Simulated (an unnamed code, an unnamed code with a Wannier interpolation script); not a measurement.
## Settings in Wannier-interpolated G0W0: ThTi2O6 (C2/m)

How do the Wannier model and the GW settings move the interpolated bands of ThTi2O6 (C2/m)?

Method: maximally localised Wannier functions, LDA, plane waves, PAW; PAW set soft_1, in the unnamed code.

### Step 1. Starting point

It takes space group C2/m (No. 12, monoclinic). Conventional cell: a = 9.822 Å, b = 3.824 Å, c = 7.036 Å, α = 90.00°, β = 118.84°, γ = 90.00°. Nearest to Th lie 8 O at 2.32 to 2.84 Å. Nearest to Ti lie 6 O at 1.85 to 2.07 Å. Nearest to O lie 3 Ti at 1.97 to 2.07 Å and 1 Th at 2.84 Å. O has 2 Ti at 1.85 to 2.06 Å and 1 Th at 2.32 Å nearest. Nearest to O lie 1 Ti at 1.87 Å and 2 Th at 2.33 Å. Farther neighbours and most contacts between anions are not listed.

Geometry: measured cell, ions relaxed with LDA. The runs that relaxed it are not among those shown. Spin-orbit coupling is left out unless a step names it.

### Step 2. Wannier model on 8×8×4

Localised functions give a small Hamiltonian that interpolates between mesh points at no cost.

Input file input.yaml:

```yaml
crystal:
  lattice:
    - [4.911, -1.912, 0.0]
    - [4.911, 1.912, 0.0]
    - [-3.3939224909, 0.0, 6.1633258981]
  atoms:
    - { symbol: Th, position: [0.0, 0.0, 0.0] }
    - { symbol: Ti, position: [0.8229617946, 0.8229617946, 0.3951004304] }
    - { symbol: Ti, position: [0.1770382054, 0.1770382054, 0.6048995696] }
    - { symbol: O, position: [0.2777663644, 0.2777663644, 0.4049395257] }
    - { symbol: O, position: [0.7222336356, 0.7222336356, 0.5950604743] }
    - { symbol: O, position: [0.9753566012, 0.9753566012, 0.3117359405] }
    - { symbol: O, position: [0.0246433988, 0.0246433988, 0.6882640595] }
    - { symbol: O, position: [0.6536963476, 0.6536963476, 0.1146411411] }
    - { symbol: O, position: [0.3463036524, 0.3463036524, 0.8853588589] }
kpoints:
  mp_grid: { grid: [4, 4, 2] }
hamiltonian:
  xc: lda
  pseudopotentials: { kind: paw, paw: { folder: soft_1 }, xc_functional: pbe }
scf:
  occupations: { method: fixed }
  n_extra_bands: 61
output:
  wannier:
    kmesh: [8, 8, 4]
    projections:
      - { species: O, l: p, shell: 2 }
      - { species: Th, l: f, shell: 5 }
      - { species: Ti, l: d, shell: 3 }
    minimise: true
    write_hr: true
    seedname: w
    conv_tol: 1.0e-06
    max_iter: 20000
    stability_check: false
    disentanglement:
      window: [3.45, 16.81]
      frozen_window: [3.45, 13.81]
      conv_tol: 1.0e-08
```

The run is started by

```sh
dft run input.yaml --threads 4 --pin off --max-ram 18432MiB --backend cpu --events-out ev --progress --plain --runs-dir out
```

Numbers of over 12 decimals in the logs are rounded to 6 here.

Output:

```text
Th: projections on atomic orbitals take those of the free atom [Xe 4f14 5d10] 5f0 6s2 6p6 6d2 7s2, of charge +0.00 (hamiltonian.pseudopotentials.projection_atoms); the dataset's partial waves leave at most 9.7e-5 of an orbital's norm unspanned inside its sphere
scf.n_extra_bands = 61 over 36 filled bands (N_el = 72.0): the run solves 97 bands
Engine: dft, aarch64-unknown-linux-gnu
Pseudopotentials: kind: paw
Pseudopotential: Th, paw, valence charge 12, recommended cutoff 420 eV (normal), soft_1/Th.paw
Pseudopotential: Ti, paw, valence charge 12, recommended cutoff 420 eV (normal), soft_1/Ti.paw
Pseudopotential: O, paw, valence charge 6, recommended cutoff 420 eV (normal), soft_1/O.paw
Functional definition: SPW92
  exchange = slater_x
  correlation = pw_c
Crystal: 9 atoms, lattice volume = 115.745 Å³
Basis set: ecut = 420 eV, 2283 PW (Γ)
Bands: 97, of which v1, the nominal top of the filled ones, is band 36 counted from 1 (35 counted from 0)
Symmetry: 4 space group operations
Space group: C2/m (ITA 12), of the structure as read, at distance tolerance 4.9e-5 Å
k-points: 14 of 32
Non-local potential: Th, projectors of the file, l = 0: 3, l = 1: 2, l = 2: 2, l = 3: 3
Non-local potential: Ti, projectors of the file, l = 0: 3, l = 1: 2, l = 2: 3, l = 3: 1
Non-local potential: O, projectors of the file, l = 0: 2, l = 1: 2, l = 2: 1
PAW form: soft (Blöchl's): semilocal exchange-correlation on the pseudo side does not see the compensation charge
PAW frozen core: Th, regenerated for the run's functional, and the local potential with it (the file was generated under x = pbe(κ = 0.804, μ = 0.219515), c = pbe(β = 0.066725))
PAW frozen core: Ti, regenerated for the run's functional, and the local potential with it (the file was generated under x = pbe(κ = 0.804, μ = 0.219515), c = pbe(β = 0.066725))
PAW frozen core: O, regenerated for the run's functional, and the local potential with it (the file was generated under x = pbe(κ = 0.804, μ = 0.219515), c = pbe(β = 0.066725))
PAW one-centre angular grid: Th, 590 points (default); XC on 64 Gauss nodes
PAW one-centre angular grid: Ti, 590 points (default); XC on 64 Gauss nodes
PAW one-centre angular grid: O, 110 points (default); XC on 64 Gauss nodes
Initial density: superposition of atomic densities (chi_scale 0.1, normalization cell, long waves kept (reshape's long-wave potential 0.03 eV rms))
Initial wavefunctions: pseudopotential atomic-orbital guess
Functional: x = slater, c = lda
SCF iter   1: F=—  HF=-21125.624131 eV  |F-HF|=—  |Δ(HF+E_count)|=         —  Δρ=5.09e-2  dr2=3.85e0  ethr=3.10e-3  ⟨swp⟩=4.0  Hψ=4122  notcnv=0  defer=801
[...]
E_local      = -5111.898935  (includes V_loc(G=0)·N_el)
  E_nonlocal   = 601.134743
  E_hartree    = 1970.330402
  E_xc         = -1247.984627
  E_vxc        = -1015.995143  (∫ρ·V_xc dr)
  E_paw        = -14381.620264  (= ΣΔE_a)
  E_vpaw       = -657.650826  (= ΣTr[D̂ρ^β])
  E_aug_tail   = 0.004611  (compensation charges beyond the density's cutoff)
  E_ewald      = -4744.072730
  E_core_change = 1.474214  (= ΣΔE_core)
  E_smearing   = -0.000000  (= −TS)
  E_closure    = 0.000000  (closes the sum)
  Σ components = -21124.615597   (vs F -21124.615597, Δ=0.00e0)
--- Band table (eV; the first three rows and the last of 14) ---
  k-point 0: bands = [... 32 lower, 7.2307, 7.3935, 7.7584, 8.0048, 11.2229, 11.3328, 11.7508, 11.9952, ... 57 higher]
  k-point 1: bands = [... 32 lower, 7.2054, 7.2862, 7.3584, 7.8261, 11.0804, 11.5106, 11.9085, 11.9291, ... 57 higher]
  k-point 2: bands = [... 32 lower, 7.1493, 7.5770, 7.6863, 8.0279, 11.4466, 11.4930, 11.6650, 11.8544, ... 57 higher]
  k-point 13: bands = [... 32 lower, 6.8296, 7.1584, 7.6380, 7.7464, 11.0095, 11.4560, 11.8720, 11.9899, ... 57 higher]
Wannier search: line search 1 of at most 20000: gauge-dependent spread (as the search counts it) 2.5833585 Å², largest recent change 2.4e-1 Å² against conv_tol 1.0e-6 Å², 0 stops escaped
Wannier search: line search 100 of at most 20000: gauge-dependent spread (as the search counts it) 1.9513444 Å², largest recent change 1.6e-5 Å² against conv_tol 1.0e-6 Å², 0 stops escaped
Wannier search: line search 200 of at most 20000: gauge-dependent spread (as the search counts it) 1.9497690 Å², largest recent change 1.8e-5 Å² against conv_tol 1.0e-6 Å², 0 stops escaped
Wannier search: line search 300 of at most 20000: gauge-dependent spread (as the search counts it) 1.9480952 Å², largest recent change 1.8e-5 Å² against conv_tol 1.0e-6 Å², 0 stops escaped
Wannier search: line search 400 of at most 20000: gauge-dependent spread (as the search counts it) 1.9463365 Å², largest recent change 1.9e-5 Å² against conv_tol 1.0e-6 Å², 0 stops escaped
Wannier search: line search 500 of at most 20000: gauge-dependent spread (as the search counts it) 1.9445159 Å², largest recent change 2.0e-5 Å² against conv_tol 1.0e-6 Å², 0 stops escaped
Wannier search: line search 600 of at most 20000: gauge-dependent spread (as the search counts it) 1.9426632 Å², largest recent change 2.0e-5 Å² against conv_tol 1.0e-6 Å², 0 stops escaped
Wannier search: line search 700 of at most 20000: gauge-dependent spread (as the search counts it) 1.9408115 Å², largest recent change 2.0e-5 Å² against conv_tol 1.0e-6 Å², 0 stops escaped
[...]
Wannier search: line search 7200 of at most 20000: gauge-dependent spread (as the search counts it) 1.9179924 Å², largest recent change 1.1e-6 Å² against conv_tol 1.0e-6 Å², 0 stops escaped
Wannier search: line search 7300 of at most 20000: gauge-dependent spread (as the search counts it) 1.9178916 Å², largest recent change 1.1e-6 Å² against conv_tol 1.0e-6 Å², 0 stops escaped
Wannier search: line search 7400 of at most 20000: gauge-dependent spread (as the search counts it) 1.9177920 Å², largest recent change 1.0e-6 Å² against conv_tol 1.0e-6 Å², 0 stops escaped
Wannier search: line search 7500 of at most 20000: gauge-dependent spread (as the search counts it) 1.9176935 Å², largest recent change 1.0e-6 Å² against conv_tol 1.0e-6 Å², 0 stops escaped
[key lines of the parts left out:]
SCF converged after 11 iterations
Free energy (F): -21124.615597 eV
Fermi energy:    8.027948 eV
```

Elapsed: 4.1 min, on 4 threads of Arm Neoverse V2, shared host; peak memory 1.5 GiB; 15 min of CPU time.

In the SCF lines HF is the Harris–Foulkes energy and dr2 the Hartree energy of the density residual, in eV; the loop may stop once dr2 is under the threshold and the program's other checks hold. Hψ counts applications of the Hamiltonian.

This step gave:

- gauge-invariant spread: 36.89 Å²
- diagonal spread: 0.01382 Å²
- off-diagonal spread: 1.904 Å²
- total spread: 38.80 Å²
- least projectability: 0.5208
- localisation steps: 7531
- disentanglement steps: 90
- r.m.s. interpolation error: 3.18e-4 eV
- r.m.s. error near the gap: 3.77e-4 eV

Near the gap the model misses directly solved bands by 0.4 meV r.m.s. and by 6 meV at most in the window tested. This tests the starting bands, not the corrections carried with them.

### Step 3. Wannier model on 4×4×2

Changes to input.yaml since step 2:

```diff
@@ -25,3 +25,3 @@
   wannier:
-    kmesh: [8, 8, 4]
+    kmesh: [4, 4, 2]
     projections:
```

Output:

```text
[...]
Crystal: 9 atoms, lattice volume = 115.745 Å³
Basis set: ecut = 420 eV, 2283 PW (Γ)
Bands: 97, of which v1, the nominal top of the filled ones, is band 36 counted from 1 (35 counted from 0)
Symmetry: 4 space group operations
[...]
k-points: 14 of 32
[...]
SCF iter   1: F=—  HF=-21125.624131 eV  |F-HF|=—  |Δ(HF+E_count)|=         —  Δρ=5.09e-2  dr2=3.85e0  ethr=3.10e-3  ⟨swp⟩=4.0  Hψ=4122  notcnv=0  defer=801
[...]
SCF iter  11: F=-21124.615597 eV  HF=-21124.615597 eV  |F-HF|=1.82e-8  |Δ(HF+E_count)|=   4.67e-8  Δρ=5.43e-6  dr2=3.33e-8  ethr=1.39e-10  ⟨swp⟩=12.3  Hψ=9269  notcnv=0
SCF 1 converged in 11 iterations: F = -21124.615597 eV  dr2 = 3.33e-8
[...]
NSCF: frozen V_eff on 16 k-points
[...]
SCF converged after 11 iterations
Free energy (F): -21124.615597 eV
[...]
Internal energy: -21124.615597 eV  (E = F + TS)
E sigma→0 (E₀):  -21124.615597 eV
Fermi energy:    8.027948 eV
[...]
--- Band table (eV; the first three rows and the last of 14) ---
  k-point 0: bands = [... 32 lower, 7.2307, 7.3935, 7.7584, 8.0048, 11.2229, 11.3328, 11.7508, 11.9952, ... 57 higher]
  k-point 1: bands = [... 32 lower, 7.2054, 7.2862, 7.3584, 7.8261, 11.0804, 11.5106, 11.9085, 11.9291, ... 57 higher]
  k-point 2: bands = [... 32 lower, 7.1493, 7.5770, 7.6863, 8.0279, 11.4466, 11.4930, 11.6650, 11.8544, ... 57 higher]
  k-point 13: bands = [... 32 lower, 6.8296, 7.1584, 7.6380, 7.7464, 11.0095, 11.4560, 11.8720, 11.9899, ... 57 higher]
[...]
WARN: <dir> 24 periodic images of 20 elements of H(R) lie 4.88e-4 to 1.95e-3 Å beyond their element's nearest image, near the 9.77e-4 Å window within which an element is shared among its images; whether they share it moves the interpolated H(k) by 1.2e-3 eV (Frobenius norm, root mean square over the Brillouin zone); at the model's own mesh points H(k) does not change
```

Elapsed: 17 s, on 4 threads; peak memory 0.6 GiB.

Numbers from this step:

```
gauge-invariant spread     : 33.07 Å²
diagonal spread            : 0.008782 Å²
off-diagonal spread        : 1.730 Å²
total spread               : 34.81 Å²
least projectability       : 0.5316
localisation steps         : 1886
disentanglement steps      : 27
r.m.s. interpolation error : 0.005061 eV
r.m.s. error near the gap  : 0.005607 eV
```

Near the gap the model misses directly solved bands by 5.6 meV r.m.s. and by 50 meV at most in the window tested. This tests the starting bands, not the corrections carried with them.

Frozen up to 5.78 eV; above it the model need not follow the bands. The electronic bands at the labelled points (eV, zero at the valence-band top; v1 is the highest filled band, c1 the lowest empty one):

```
     point     v4     v3     v2     v1    c1    c2    c3    c4
         Γ  -0.80  -0.64  -0.27  -0.03  3.19  3.30  3.72  3.96
   halfway  -0.92  -0.42  -0.21  -0.08  3.36  3.48  3.68  3.91
         C  -0.82  -0.67  -0.38  -0.15  3.49  3.52  3.71  3.98
jump to C2  -0.82  -0.67  -0.38  -0.15  3.49  3.52  3.71  3.98
   halfway  -0.64  -0.63  -0.22  -0.09  3.31  3.46  3.78  3.80
        Y2  -0.83  -0.62  -0.50  -0.16  3.24  3.33  3.77  3.90
   halfway  -0.71  -0.62  -0.35  -0.28  3.02  3.48  3.82  3.96
         Γ  -0.80  -0.64  -0.27  -0.03  3.19  3.30  3.72  3.96
   halfway  -0.84  -0.72  -0.50  -0.28  3.05  3.42  3.78  4.00
        M2  -1.20  -0.87  -0.40  -0.29  2.98  3.42  3.84  3.96
   halfway  -1.09  -1.02  -0.66  -0.24  3.33  3.42  3.81  3.83
         D  -0.91  -0.81  -0.53  -0.42  3.57  3.68  3.94  3.99
jump to D2  -0.91  -0.81  -0.53  -0.42  3.57  3.68  3.94  3.99
   halfway  -0.95  -0.60  -0.49  -0.30  3.50  3.52  3.73  3.85
         A  -0.83  -0.75  -0.67  -0.21  3.05  3.48  3.88  3.90
   halfway  -0.79  -0.69  -0.40  -0.26  3.10  3.41  3.79  3.94
         Γ  -0.80  -0.64  -0.27  -0.03  3.19  3.30  3.72  3.96
jump to L2  -1.05  -0.80  -0.36  -0.31  3.60  3.64  3.87  4.04
   halfway  -0.91  -0.47  -0.37  -0.18  3.37  3.48  3.72  3.84
         Γ  -0.80  -0.64  -0.27  -0.03  3.19  3.30  3.72  3.96
   halfway  -0.88  -0.46  -0.35  -0.01  3.41  3.46  3.63  3.82
        V2  -0.74  -0.54  -0.47  -0.18  3.46  3.48  3.85  4.14
```

The same for Kohn-Sham, solved directly:

```
point     v4     v3     v2     v1    c1    c2    c3    c4
    Γ  -0.80  -0.64  -0.27  -0.03  3.19  3.30  3.72  3.96
    C  -0.81  -0.67  -0.38  -0.15  3.49  3.52  3.71  3.99
   C2  -0.81  -0.67  -0.38  -0.15  3.49  3.52  3.71  3.99
   Y2  -0.83  -0.62  -0.50  -0.16  3.24  3.33  3.77  3.90
    Γ  -0.80  -0.64  -0.27  -0.03  3.19  3.30  3.72  3.96
   M2  -1.20  -0.87  -0.40  -0.29  2.98  3.42  3.84  3.96
    D  -0.91  -0.81  -0.52  -0.42  3.57  3.68  3.93  3.99
   D2  -0.91  -0.81  -0.52  -0.42  3.57  3.68  3.93  3.99
    A  -0.83  -0.75  -0.67  -0.21  3.05  3.48  3.88  3.90
    Γ  -0.80  -0.64  -0.27  -0.03  3.19  3.30  3.72  3.96
   L2  -1.05  -0.80  -0.36  -0.31  3.60  3.64  3.87  4.04
    Γ  -0.80  -0.64  -0.27  -0.03  3.19  3.30  3.72  3.96
   V2  -0.74  -0.54  -0.47  -0.18  3.46  3.48  3.85  4.14
```

### Step 4. A faulty Wannier input

Changes to input.yaml since step 3:

```diff
@@ -36,5 +36,2 @@
     stability_check: false
-    disentanglement:
-      window: [3.45, 16.81]
-      frozen_window: [3.45, 13.81]
-      conv_tol: 1.0e-08
+    disentanglement: { window: [3.45, 16.81] }
```

Output:

```text
[...]
Crystal: 9 atoms, lattice volume = 115.745 Å³
Basis set: ecut = 420 eV, 2283 PW (Γ)
Bands: 97, of which v1, the nominal top of the filled ones, is band 36 counted from 1 (35 counted from 0)
Symmetry: 4 space group operations
[...]
k-points: 14 of 32
[...]
SCF iter   1: F=—  HF=-21125.624131 eV  |F-HF|=—  |Δ(HF+E_count)|=         —  Δρ=5.09e-2  dr2=3.85e0  ethr=3.10e-3  ⟨swp⟩=4.0  Hψ=4122  notcnv=0  defer=801
[...]
SCF iter  11: F=-21124.615597 eV  HF=-21124.615597 eV  |F-HF|=1.82e-8  |Δ(HF+E_count)|=   4.67e-8  Δρ=5.43e-6  dr2=3.33e-8  ethr=1.39e-10  ⟨swp⟩=12.3  Hψ=9269  notcnv=0
SCF 1 converged in 11 iterations: F = -21124.615597 eV  dr2 = 3.33e-8
[...]
SCF converged after 11 iterations
Free energy (F): -21124.615597 eV
[...]
Internal energy: -21124.615597 eV  (E = F + TS)
E sigma→0 (E₀):  -21124.615597 eV
Fermi energy:    8.027948 eV
[...]
--- Band table (eV; the first three rows and the last of 14) ---
  k-point 0: bands = [... 32 lower, 7.2307, 7.3935, 7.7584, 8.0048, 11.2229, 11.3328, 11.7508, 11.9952, ... 57 higher]
  k-point 1: bands = [... 32 lower, 7.2054, 7.2862, 7.3584, 7.8261, 11.0804, 11.5106, 11.9085, 11.9291, ... 57 higher]
  k-point 2: bands = [... 32 lower, 7.1493, 7.5770, 7.6863, 8.0279, 11.4466, 11.4930, 11.6650, 11.8544, ... 57 higher]
  k-point 13: bands = [... 32 lower, 6.8296, 7.1584, 7.6380, 7.7464, 11.0095, 11.4560, 11.8720, 11.9899, ... 57 higher]
[...]
```

It took 21 s on 4 threads; peak memory 0.6 GiB; 75 s of CPU time.

This step gave:

```
gauge-invariant spread     : 29.23 Å²
diagonal spread            : 0.004249 Å²
off-diagonal spread        : 0.8221 Å²
total spread               : 30.06 Å²
least projectability       : 0.5356
localisation steps         : 3075
disentanglement steps      : 78
r.m.s. interpolation error : 0.1029 eV
r.m.s. error near the gap  : 0.08716 eV
```

No frozen window. The electronic bands at the labelled points (eV, zero at the valence-band top; v1 is the highest filled band, c1 the lowest empty one):

```
     point     v4     v3     v2     v1    c1    c2    c3    c4
         Γ  -0.68  -0.64  -0.27  -0.03  3.19  3.36  3.79  3.96
   halfway  -0.92  -0.41  -0.09  -0.07  3.44  3.51  3.69  3.96
         C  -0.74  -0.56  -0.37  -0.16  3.49  3.67  3.74  4.00
jump to C2  -0.74  -0.56  -0.37  -0.16  3.49  3.67  3.74  4.00
   halfway  -0.54  -0.53  -0.22  -0.10  3.35  3.47  3.81  3.89
        Y2  -0.71  -0.62  -0.27  -0.16  3.24  3.33  3.85  3.90
   halfway  -0.69  -0.54  -0.35  -0.21  3.02  3.48  3.87  3.99
         Γ  -0.68  -0.64  -0.27  -0.03  3.19  3.36  3.79  3.96
   halfway  -0.78  -0.72  -0.46  -0.27  3.07  3.44  3.85  4.01
        M2  -1.20  -0.79  -0.40  -0.29  3.01  3.42  3.90  3.96
   halfway  -0.96  -0.82  -0.57  -0.09  3.34  3.45  3.85  3.99
         D  -0.89  -0.80  -0.40  -0.33  3.58  3.71  3.95  3.99
jump to D2  -0.89  -0.80  -0.40  -0.33  3.58  3.71  3.95  3.99
   halfway  -0.81  -0.59  -0.46  -0.26  3.52  3.53  3.76  3.92
         A  -0.83  -0.70  -0.67  -0.21  3.05  3.48  3.91  3.93
   halfway  -0.71  -0.66  -0.40  -0.22  3.11  3.43  3.83  3.96
         Γ  -0.68  -0.64  -0.27  -0.03  3.19  3.36  3.79  3.96
jump to L2  -1.05  -0.57  -0.31  -0.29  3.60  3.67  3.89  4.04
   halfway  -0.77  -0.43  -0.37  -0.12  3.42  3.50  3.72  3.88
         Γ  -0.68  -0.64  -0.27  -0.03  3.19  3.36  3.79  3.96
   halfway  -0.79  -0.44  -0.31   0.03  3.45  3.48  3.66  3.91
        V2  -0.74  -0.47  -0.43  -0.18  3.48  3.59  3.85  4.17
```

The same for Kohn-Sham, solved directly:

(Unchanged from step 3.)

The fault put into this input: nothing frozen.

(Continued in part 2 of 2.)

[Paths, hosts, dates, memory and timing lines, banners, echoed tables and standing remarks are left out of the program output.]

[Logs are printed without paths, hosts, clocks, repeated set-up lines and the standing remarks that a program may print on its own settings, such as how far it seeks lower states.]

[Runs of the session that timed out or met a known fault of the program may be left out.]

[Hosts, paths, dates, database ids (printed as entryN), source tags and the programs' standing remarks are cut or masked in the printed files.]
